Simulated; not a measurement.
G0W0 rungs for C3N4 (graphitic carbon nitride, triazine, flat).

The cell holds 7 atoms: 3 C and 4 N. Cell: a = 4.782 Å, b = 4.782 Å, c = 23.200 Å, α = 90.0°, β = 90.0°, γ = 120.0°. Vacuum lies along c.

```xyz
7
Lattice="4.7817 0.0000 0.0000 -2.3908 4.1410 0.0000 0.0000 0.0000 23.2000" Properties=species:S:1:pos:R:3
C    -1.1242    3.4920   11.6000
C     2.3908    1.2981   11.6000
C     1.1242    3.4920   11.6000
N     1.2203    0.6758   11.6000
N     0.0000    2.7894   11.6000
N     3.5614    0.6758   11.6000
N     2.3908    2.7607   11.6000
```

The structure was relaxed with PBE. The runs that relaxed it are not among those shown.

Runs so far (start PBE, PAW set soft_1 files, 3×3×1 mesh). Times are wall times on 4 threads of Arm Neoverse V1, shared host. The host was busy with other work, so they are no guide to cost.

```
bands summed  cutoff (eV)  gap on the mesh (eV)     time
         105         19.5                 4.994    8.6 s
         270           39                 4.384     31 s
         562           65                 4.208  1.8 min
```

**Question.** What should the next rung give, with 1020 bands and screening to 97.5 eV, and where is the limit?

The error falls about as one over the bands when the cutoff rises with them. A line through the two highest rungs given predicts 4.135 eV; the run gave 4.178 eV, a miss of 0.043 eV, so the law fails here: the steps don't follow it yet. The two highest rungs put the limit near 4.141 eV, the pair below near 4.045 eV; neither can be trusted until a further rung is run.

Gaps are over the mesh's points; an edge off the mesh would be missed. Limits: not at the basis limit; coarse mesh for a sheet.

[Paths, hosts, dates, memory and timing lines, banners, echoed tables and standing remarks are left out of the program output.]

[Logs are printed without paths, hosts, clocks, repeated set-up lines and the standing remarks that a program may print on its own settings, such as how far it seeks lower states.]

[Runs of the session that timed out or met a known fault of the program may be left out.]

[Cells called generated may have been cut or substituted from an entry of the Crystallography Open Database or the Materials Project.]

[Hosts, paths, dates, database ids (printed as entryN), source tags and the programs' standing remarks are cut or masked in the printed files.]
